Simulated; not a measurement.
## Scatterers in a linear Cu chain

Which defect blocks the current most, and in which spin?

Program: an electronic-structure code. Level of theory: DFT PBE, plane waves, PAW; relaxation of a chain's period, in the first sound run; inputs show where later runs differ. Results are calculated unless marked as measured.

## Step 1: The structure

The cell holds 1 atom: 1 Cu. Its edges and angles: a = 7.500 Å, b = 7.500 Å, c = 2.455 Å, α = 90.0°, β = 90.0°, γ = 90.0°. Vacuum lies along a and b. The structure's axis is c.

## Step 2: Relaxing the period

Band widths follow the bond lengths, so the chain is relaxed first. The atoms and the third cell vector are free; the box across stays fixed as vacuum. Moments are seeded so that a magnetic state can form if it lies lower. A Fermi-Dirac smearing is set since the result may be a metal. The pressure printed is a third of the stress's trace over the whole box, vacuum included; only the stress along the axis is relaxed.

Input file input.yaml:

```yaml
crystal:
  lattice:
    - [7.5, 0.0, 0.0]
    - [0.0, 7.5, 0.0]
    - [0.0, 0.0, 2.4552]
  atoms:
    - { symbol: Cu, position: [0.5, 0.5, 0.0], spin: 0.5 }
magnetization:
  spin_polarized: true
kpoints:
  mp_grid: { grid: [1, 1, 33] }
scf:
  occupations: { method: fermi_dirac, width: 0.05 }
hamiltonian:
  xc: pbe
relax:
  cell: { fix: [a, b, alpha, beta, gamma] }
  max_steps: 60
```

Command:

```bash
> dft run input.yaml --threads 4 --pin off --max-ram 8192MiB --backend cpu --events-out ev --progress --plain --runs-dir out
```

Numbers of over 12 decimals in the logs are rounded to 6 here.

What it wrote:

```text
Engine: dft, aarch64-unknown-linux-gnu
Pseudopotentials: kind: paw
Pseudopotential: Cu, paw, valence charge 19, recommended cutoff 420 eV (normal), Cu.paw
Functional definition: PBE
  parameter kappa = 0.804
  parameter beta = 0.066725
  exchange = pbe_x(kappa = kappa, mu = beta*pi^2/3)
  correlation = pbe_c(beta = beta)
Crystal: 1 atoms, lattice volume = 138.105 Å³
Basis set: ecut = 420 eV, 2681 PW (Γ), exchange–correlation on 108×108×36 points (8 copies of the dense FFT grid, shifted against one another)
Bands: 14, of which v1, the nominal top of the filled ones, is band 10 counted from 1 (9 counted from 0)
Symmetry: 16 space group operations
Space group: P4/mmm (ITA 123), of the structure as read, at distance tolerance 5.2e-5 Å
Magnetic group: BNS 123.339 (UNI 999), of the structure as read, at distance tolerance 5.2e-5 Å
k-points: 17 of 33
Non-local potential: Cu, projectors of the file, l = 0: 3, l = 1: 2, l = 2: 3, l = 3: 1
PAW form: soft (Blöchl's): semilocal exchange-correlation on the pseudo side does not see the compensation charge
PAW one-centre angular grid: Cu, 590 points (default); XC on 64 Gauss nodes
Initial density: superposition of atomic densities (neutral atoms: chi_scale 0, normalization atom)
Starting moments: Σ|m| = 0.5 μB on 1 of 1 site
Initial wavefunctions: pseudopotential atomic-orbital guess
Functional: x = pbe(κ = 0.804, μ = 0.219515), c = pbe(β = 0.066725)
SCF iter   1: F=—  HF=-6623.284115 eV  |F-HF|=—  |Δ(HF+E_count)|=         —  Δρ=2.79e-2 (↑2.79e-2 ↓1.60e-2)  dr2=1.61e0  dr2_m=6.60e-2  M=0.288 μB ∫|m|=0.318 μB  β_m=0.30  ethr=3.10e-3  ⟨swp⟩=4.9  Hψ=2681  notcnv=0
preconditioner: auto → LDOS  [metal: Δε(μ)=0.035 eV  Ē_g=5.964 eV  σ=0.050 eV  W_gap=0.17  n_scr=20 (ndim 8)  ℏωp=10.5 eV  f_vac=0.741  D(μ)=2.49/eV (n_scr^D=12)]
spin=Collinear: LDOS preconditioning applied to the charge; magnetization (m = ρ↑ − ρ↓) channel mixes plain (no charge-response kernel on spin).
SCF iter   2: F=—  HF=-6623.107947 eV  |F-HF|=—  |Δ(HF+E_count)|=   1.76e-1  Δρ=1.58e-2 (↑1.58e-2 ↓7.00e-3)  dr2=1.21e-1  dr2_m=1.52e-1  M=0.153 μB ∫|m|=0.179 μB  β_m=0.30  ethr=3.10e-3  ⟨swp⟩=2.2  Hψ=1064  notcnv=0  defer=6
SCF iter   3: F=—  HF=-6623.110921 eV  |F-HF|=—  |Δ(HF+E_count)|=   2.97e-3  Δρ=1.20e-2 (↑1.20e-2 ↓5.46e-3)  dr2=6.50e-2  dr2_m=9.14e-2  M=0.143 μB ∫|m|=0.160 μB  β_m=0.30  ethr=6.35e-4  ⟨swp⟩=1.0  Hψ=470  notcnv=0  defer=6
SCF iter   4: F=—  HF=-6623.115984 eV  |F-HF|=—  |Δ(HF+E_count)|=   5.06e-3  Δρ=8.48e-3 (↑7.76e-3 ↓8.48e-3)  dr2=2.35e-3  dr2_m=8.29e-2  M=0.103 μB ∫|m|=0.112 μB  β_m=0.30  ethr=3.42e-4  ⟨swp⟩=2.0  Hψ=612  notcnv=0  defer=6
SCF iter   5: F=—  HF=-6623.129219 eV  |F-HF|=—  |Δ(HF+E_count)|=   1.32e-2  Δρ=6.92e-3 (↑6.05e-3 ↓6.92e-3)  dr2=7.07e-4  dr2_m=5.32e-2  M=0.085 μB ∫|m|=0.095 μB  β_m=0.30  ethr=1.24e-5  ⟨swp⟩=2.0  Hψ=804  notcnv=0  defer=6
SCF iter   6: F=—  HF=-6623.132489 eV  |F-HF|=—  |Δ(HF+E_count)|=   3.27e-3  Δρ=5.75e-3 (↑4.52e-3 ↓5.75e-3)  dr2=1.50e-3  dr2_m=3.33e-2  M=0.073 μB ∫|m|=0.082 μB  β_m=0.30  ethr=3.72e-6  ⟨swp⟩=2.4  Hψ=751  notcnv=0  defer=6
SCF iter   7: F=—  HF=-6623.134504 eV  |F-HF|=—  |Δ(HF+E_count)|=   2.01e-3  Δρ=4.21e-3 (↑4.21e-3 ↓2.30e-3)  dr2=3.55e-3  dr2_m=1.33e-2  M=0.084 μB ∫|m|=0.090 μB  β_m=0.30  ethr=3.72e-6  ⟨swp⟩=2.5  Hψ=872  notcnv=0  defer=6
SCF iter   8: F=—  HF=-6623.135038 eV  |F-HF|=—  |Δ(HF+E_count)|=   5.34e-4  Δρ=3.50e-3 (↑2.84e-3 ↓3.50e-3)  dr2=4.23e-4  dr2_m=1.27e-2  M=0.063 μB ∫|m|=0.071 μB  β_m=0.30  ethr=3.72e-6  ⟨swp⟩=2.0  Hψ=770  notcnv=0  defer=6
SCF iter   9: F=—  HF=-6623.135699 eV  |F-HF|=—  |Δ(HF+E_count)|=   6.61e-4  Δρ=2.70e-3 (↑2.25e-3 ↓2.70e-3)  dr2=1.95e-4  dr2_m=7.78e-3  M=0.058 μB ∫|m|=0.065 μB  β_m=0.30  ethr=2.23e-6  ⟨swp⟩=1.5  Hψ=593  notcnv=0  defer=6
Mixer restart at iter 9: flushing history
spin-set hold released at iteration 9 (site moments contracting): the magnetisation degrees of freedom join the quasi-Newton model from the next iteration; the mixer history was flushed
SCF iter  10: F=—  HF=-6623.136122 eV  |F-HF|=—  |Δ(HF+E_count)|=   4.23e-4  Δρ=2.16e-3 (↑1.82e-3 ↓2.16e-3)  dr2=1.30e-4  dr2_m=5.00e-3  M=0.053 μB ∫|m|=0.060 μB  β_m=0.53  ethr=1.03e-6  ⟨swp⟩=1.9  Hψ=649  notcnv=0  defer=6
SCF iter  11: F=—  HF=-6623.136974 eV  |F-HF|=—  |Δ(HF+E_count)|=   8.52e-4  Δρ=9.40e-4 (↑4.63e-4 ↓9.40e-4)  dr2=2.26e-4  dr2_m=6.21e-4  M=0.030 μB ∫|m|=0.034 μB  β_m=0.58  ethr=6.82e-7  ⟨swp⟩=2.1  Hψ=873  notcnv=0  defer=6
SCF iter  12: F=—  HF=-6623.137062 eV  |F-HF|=—  |Δ(HF+E_count)|=   8.74e-5  Δρ=3.59e-4 (↑3.59e-4 ↓2.49e-4)  dr2=1.13e-5  dr2_m=1.15e-4  M=0.021 μB ∫|m|=0.023 μB  β_m=0.76  ethr=6.82e-7  ⟨swp⟩=1.6  Hψ=593  notcnv=0  defer=6
SCF iter  13: F=—  HF=-6623.137137 eV  |F-HF|=—  |Δ(HF+E_count)|=   7.49e-5  Δρ=1.85e-4 (↑1.85e-4 ↓1.47e-4)  dr2=1.26e-6  dr2_m=3.48e-5  M=0.013 μB ∫|m|=0.014 μB  β_m=0.88  ethr=5.94e-8  ⟨swp⟩=2.0  Hψ=878  notcnv=0  defer=6
SCF iter  14: F=—  HF=-6623.137161 eV  |F-HF|=—  |Δ(HF+E_count)|=   2.39e-5  Δρ=1.69e-4 (↑1.69e-4 ↓8.82e-5)  dr2=5.78e-5  dr2_m=2.18e-6  M=0.004 μB ∫|m|=0.004 μB  β_m=0.88  ethr=6.65e-9  ⟨swp⟩=2.6  Hψ=990  notcnv=0  defer=6
SCF iter  15: F=—  HF=-6623.137155 eV  |F-HF|=—  |Δ(HF+E_count)|=   5.93e-6  Δρ=4.66e-5 (↑4.66e-5 ↓1.70e-5)  dr2=9.21e-7  dr2_m=1.27e-6  M=0.002 μB ∫|m|=0.002 μB  β_m=0.94  ethr=6.65e-9  ⟨swp⟩=2.0  Hψ=821  notcnv=0  defer=6
SCF iter  16: F=—  HF=-6623.137155 eV  |F-HF|=—  |Δ(HF+E_count)|=   6.28e-7  Δρ=1.03e-5 (↑1.03e-5 ↓3.99e-6)  dr2=4.06e-8  dr2_m=6.36e-8  M=0.000 μB ∫|m|=0.001 μB  β_m=0.92  ethr=5.26e-10  ⟨swp⟩=2.8  Hψ=1640  notcnv=0
SCF iter  17: F=—  HF=-6623.137155 eV  |F-HF|=—  |Δ(HF+E_count)|=   3.35e-8  Δρ=1.72e-6 (↑1.72e-6 ↓7.24e-7)  dr2=5.08e-9  dr2_m=3.95e-10  M=0.000 μB ∫|m|=0.000 μB  β_m=0.96  ethr=2.14e-10  ⟨swp⟩=3.1  Hψ=1274  notcnv=0
SCF iter  18: F=—  HF=-6623.137155 eV  |F-HF|=—  |Δ(HF+E_count)|=  3.87e-10  Δρ=3.68e-7 (↑8.40e-8 ↓3.68e-7)  dr2=1.61e-10  dr2_m=3.03e-11  M=-0.000 μB ∫|m|=0.000 μB  β_m=0.98  ethr=2.68e-11  ⟨swp⟩=2.5  Hψ=1000  notcnv=0
SCF iter  19: F=-6623.137155 eV  HF=-6623.137155 eV  |F-HF|=5.46e-12  |Δ(HF+E_count)|=  1.64e-11  Δρ=1.75e-8 (↑1.54e-8 ↓1.75e-8)  dr2=7.06e-13  dr2_m=8.46e-14  M=0.000 μB ∫|m|=0.000 μB  ethr=1.00e-12  ⟨swp⟩=2.0  Hψ=916  notcnv=0
[...]
SCF iter  11: F=-6623.189093 eV  HF=-6623.189093 eV  |F-HF|=5.46e-12  |Δ(HF+E_count)|=   5.13e-8  Δρ=1.82e-6 (↑1.82e-6 ↓1.63e-6)  dr2=3.17e-10  dr2_m=3.48e-9  M=0.000 μB ∫|m|=0.000 μB  β_m=0.85  ethr=1.75e-11  ⟨swp⟩=2.1  Hψ=1753  notcnv=0
iter 12 did not close the SCF: its close was put off for a magnetic moment that had not settled (scf_convergence_deferred on its scf_iter line)
SCF iter  12: F=-6623.189093 eV  HF=-6623.189093 eV  |F-HF|=9.09e-13  |Δ(HF+E_count)|=   6.10e-9  Δρ=2.72e-7 (↑2.72e-7 ↓2.20e-7)  dr2=1.03e-11  dr2_m=6.98e-11  M=0.000 μB ∫|m|=0.000 μB  β_m=0.93  ethr=1.67e-12  ⟨swp⟩=1.5  Hψ=1626  notcnv=0
SCF iter  13: F=-6623.189093 eV  HF=-6623.189093 eV  |F-HF|=3.64e-12  |Δ(HF+E_count)|=  1.27e-10  Δρ=2.43e-8 (↑2.43e-8 ↓1.96e-8)  dr2=1.85e-13  dr2_m=5.15e-13  M=0.000 μB ∫|m|=0.000 μB  ethr=1.00e-12  ⟨swp⟩=1.6  Hψ=1436  notcnv=0
the starting moments were not kept: the SCF closed with an absolute magnetisation of 5.6e-6 μB, where they sum to 0.5 μB in size (1 site). That is at most 0.1 of that sum. Measured as dr2_m measures the in/out step, that magnetisation stands 8.5e-11 eV from none, at or under the dr2_threshold of 1.0e-7 eV: it is no larger than a step whose dr2_m would equal this threshold.
SCF 3 converged in 13 iterations: F = -6623.189093 eV  dr2 = 1.85e-13
relax step   3: F+E_penalty+E_count = -6623.18909343 eV  Δ(F+E_penalty+E_count) = -2.382e-2 eV  max|allowed force component| = 0.000e0 eV/Å  Δτ_max = 0.0000 Å  P = +0.039 GPa  Ω = 128.430 Å³  energy of the carried Pulay correction = +8.655e-4 eV  fix = [a, b, alpha, beta, gamma]  reactions: a -0.105, b -0.105 GPa  (13 SCF iters, dr2 threshold 1.00e-7 eV, accepted)
[...]
relax step   4: F+E_penalty+E_count = -6623.19009285 eV  Δ(F+E_penalty+E_count) = -9.994e-4 eV  max|allowed force component| = 0.000e0 eV/Å  Δτ_max = 0.0000 Å  P = -0.069 GPa  Ω = 129.518 Å³  energy of the carried Pulay correction = +7.664e-4 eV  fix = [a, b, alpha, beta, gamma]  reactions: a -0.105, b -0.105 GPa  (11 SCF iters, dr2 threshold 1.00e-7 eV, accepted)
Basis set: ecut = 420 eV, 2527 PW (Γ), exchange–correlation on 108×108×32 points (8 copies of the dense FFT grid, shifted against one another)
Initial wavefunctions: pseudopotential atomic-orbital guess (no wavefunctions were taken with the density)
iter 1 solved again at ethr=1.88e-7 eV; its pass at ethr=3.10e-3 eV (dr2=3.57e-5 eV) is discarded
SCF iter   1: F=—  HF=-6623.189225 eV  |F-HF|=—  |Δ(HF+E_count)|=         —  Δρ=4.41e-5 (↑4.41e-5 ↓4.41e-5)  dr2=1.60e-6  dr2_m=1.23e-12  M=0.000 μB ∫|m|=0.000 μB  β_m=0.30  ethr=1.88e-7  ⟨swp⟩=3.1  Hψ=4012  notcnv=0
preconditioner: auto → Resta (q_TF=auto, 1.981 Å⁻¹)  ε∞=3.4  [insulator: Δε(μ)=0.126 eV  Ē_g=6.977 eV  σ=0.050 eV  W_gap=0.55  n_scr=20 (ndim 8)  ℏωp=10.8 eV  f_vac=0.754  D(μ)=1.69/eV (n_scr^D=8)  ε∞_Penn≈3.4  vacuum switching on, ρ_ref=3.5e-3 e/Å³]
spin=Collinear: Resta preconditioning applied to the charge; magnetization (m = ρ↑ − ρ↓) channel mixes plain (no charge-response kernel on spin).
SCF iter   2: F=—  HF=-6623.189230 eV  |F-HF|=—  |Δ(HF+E_count)|=   4.34e-6  Δρ=5.99e-5 (↑5.99e-5 ↓5.99e-5)  dr2=9.88e-6  dr2_m=1.09e-12  M=0.000 μB ∫|m|=0.000 μB  β_m=0.30  ethr=8.41e-9  ⟨swp⟩=2.0  Hψ=758  notcnv=0
SCF iter   3: F=—  HF=-6623.189230 eV  |F-HF|=—  |Δ(HF+E_count)|=   6.47e-7  Δρ=2.41e-5 (↑2.41e-5 ↓2.41e-5)  dr2=3.98e-7  dr2_m=1.18e-12  M=0.000 μB ∫|m|=0.000 μB  β_m=0.21  ethr=8.41e-9  ⟨swp⟩=2.0  Hψ=666  notcnv=0
SCF iter   4: F=—  HF=-6623.189231 eV  |F-HF|=—  |Δ(HF+E_count)|=   5.91e-7  Δρ=1.16e-5 (↑1.16e-5 ↓1.16e-5)  dr2=9.41e-8  dr2_m=1.05e-12  M=0.000 μB ∫|m|=0.000 μB  β_m=0.68  ethr=2.10e-9  ⟨swp⟩=2.6  Hψ=764  notcnv=0
SCF iter   5: F=—  HF=-6623.189231 eV  |F-HF|=—  |Δ(HF+E_count)|=   2.32e-7  Δρ=3.54e-6 (↑3.49e-6 ↓3.54e-6)  dr2=3.52e-8  dr2_m=1.02e-12  M=0.000 μB ∫|m|=0.000 μB  β_m=0.84  ethr=4.95e-10  ⟨swp⟩=2.2  Hψ=776  notcnv=0
SCF iter   6: F=—  HF=-6623.189231 eV  |F-HF|=—  |Δ(HF+E_count)|=   4.66e-9  Δρ=3.69e-7 (↑3.69e-7 ↓3.25e-7)  dr2=3.01e-10  dr2_m=8.10e-13  M=0.000 μB ∫|m|=0.000 μB  β_m=0.86  ethr=1.85e-10  ⟨swp⟩=2.5  Hψ=672  notcnv=0
SCF iter   7: F=—  HF=-6623.189231 eV  |F-HF|=—  |Δ(HF+E_count)|=   6.44e-8  Δρ=1.11e-7 (↑1.11e-7 ↓6.63e-8)  dr2=2.12e-11  dr2_m=6.98e-13  M=0.000 μB ∫|m|=0.000 μB  β_m=0.93  ethr=1.59e-12  ⟨swp⟩=2.0  Hψ=578  notcnv=0
SCF iter   8: F=-6623.189231 eV  HF=-6623.189231 eV  |F-HF|=3.64e-12  |Δ(HF+E_count)|=  9.09e-13  Δρ=3.19e-8 (↑1.23e-8 ↓3.19e-8)  dr2=4.05e-13  dr2_m=5.69e-13  M=0.000 μB ∫|m|=0.000 μB  ethr=1.00e-12  ⟨swp⟩=4.2  Hψ=1562  notcnv=0
the starting moments were not kept: the SCF closed with an absolute magnetisation of 4.5e-6 μB, where they sum to 0.5 μB in size (1 site). That is at most 0.1 of that sum.
SCF 5 converged in 8 iterations: F = -6623.189231 eV  dr2 = 4.05e-13
relax step   5: F+E_penalty+E_count = -6623.18923095 eV  Δ(F+E_penalty+E_count) = +8.619e-4 eV  max|allowed force component| = 0.000e0 eV/Å  Δτ_max = 0.0000 Å  P = -0.068 GPa  Ω = 129.518 Å³  fix = [a, b, alpha, beta, gamma]  reactions: a -0.103, b -0.103 GPa  stress off target by 1.80e-3 GPa on what of the cell is left free  SCF on the basis re-selected at this cell (its energy is not comparable with the rows above)  (8 SCF iters)
basis re-selected at this cell: Δ(F+E_penalty+E_count) = +8.619e-4 eV, ΔP = +0.001 GPa vs the last step (what re-selecting the basis moved, of the pressure what is left beyond the Pulay correction that the steps carried, after the strain that the cell walked since its last selection, with what the two solves' SCF thresholds leave and, on support functions, any second-order correction that the steps lacked; it is no measure of the basis error at this ecutwfc). The dense FFT grid was sized anew with the basis: this SCF ran on 54×54×16 points, the steps before it on 54×54×18, so part of this shift can come from that change (see relax.cell in the input reference). [rest of the remark cut]
SCF converged after 8 iterations
Magnetization: 0.0000 μB (9.5000 up, 9.5000 down)
Absolute magnetization: 0.0000 μB (∫|ρ↑−ρ↓|, with the PAW one-centre terms)
Spin contamination: 0.0000 ħ² per cell (⟨S²⟩ above its minimum at these occupations)
Per-site moments (μB) at R_I (Å): [(4.34044744336076e-6, 0.949796)]
Free energy (F): -6623.189231 eV
Harris-Foulkes:  -6623.189231 eV  (|F-HF|=3.64e-12)
Internal energy: -6623.174090 eV  (E = F + TS)
E sigma→0 (E₀):  -6623.181661 eV
Entropy (-TS):   -0.015141 eV (-15.141 meV/atom)
Fermi energy:    -3.260736 eV
--- Per-component energies (eV) ---
  E_band       = -701.859520
  E_kinetic    = 300.085051
  E_local      = -9200.138428  (includes V_loc(G=0)·N_el)
  E_nonlocal   = 401.133049
  E_hartree    = 4189.371772
  E_xc         = -85.896942
  E_vxc        = -110.450813  (∫ρ·V_xc dr)
  E_paw        = -1673.318171  (= ΣΔE_a)
  E_vpaw       = -471.232125  (= ΣTr[D̂ρ^β])
  E_aug_tail   = 0.000271  (compensation charges beyond the density's cutoff)
  E_ewald      = -554.410693
  E_smearing   = -0.015141  (= −TS)
  E_closure    = -0.000000  (closes the sum)
  Σ components = -6623.189231   (vs F -6623.189231, Δ=0.00e0)
--- Forces (eV/Å), atoms counted from 1 ---
  atom   1  Cu     0.00000000     0.00000000     0.00000000
  max |Σ_I F_I| component: 2.27e-28 eV/Å
--- Stress (GPa, compression-positive) ---
       -0.103188       0.000000       0.000000
        0.000000      -0.103188       0.000000
        0.000000       0.000000       0.001800
  P = ⅓ Tr σ = -0.0682 GPa (-0.682 kbar)
--- Relaxed structure (4 steps of the walk, 4 accepted, 1 SCFs on fresh bases) ---
  F+E_penalty+E_count = -6623.18923095 eV   max|allowed force component| = 0.000e0 eV/Å   (the final SCF, on the basis selected at the relaxed cell)
  cell:  # Å, volume = 129.5176 Å³
    - [7.5, 0.0, 0.0]
    - [0.0, 7.5, 0.0]
    - [0.0, 0.0, 2.302535]
  atoms:
    - { symbol: Cu, position: [0.5, 0.5, 0.0] }
```

Elapsed: 9.2 s, on 4 threads of Arm Neoverse V1, shared host; peak memory 0.38 GiB.

The steps of the relaxation:

```
step  energy less that of the first step (eV)  largest force component (eV/Å)  pressure (GPa)  volume (Å³)
   1                                   0.0000                          0.0000           -0.65       138.10
   2                                  -0.0281                          0.0000           -0.50       135.16
   3                                  -0.0519                          0.0000            0.04       128.43
   4                                  -0.0529                          0.0000           -0.07       129.52
  5*                                  -0.0521                          0.0000           -0.07       129.52
```

Relaxation steps marked * repeat the geometry before them on a plane-wave basis chosen anew for their cell, so energy and pressure can jump there.

```
cell as run  before  after  change
      c (Å)   2.455  2.303  -6.2 %
```

Final coordinates:

```xyz
1
Lattice="7.5000 0.0000 0.0000 0.0000 7.5000 0.0000 0.0000 0.0000 2.3025" Properties=species:S:1:pos:R:3
Cu    3.7500    3.7500    0.0000
```

This step gave:

```yaml
energy_at_zero_smearing: -6623.1817 eV
cell_length_along_the_wire: 2.303 Å
```

The cell's length comes to 2.303 Å with no moment.

(Part 1 of 5 ends here.)

[Logs are printed without paths, hosts, clocks, repeated set-up lines and the standing remarks that a program may print on its own settings, such as how far it seeks lower states.]

[Hosts, paths, dates, database ids (printed as entryN), source tags and the programs' standing remarks are cut or masked in the printed files.]
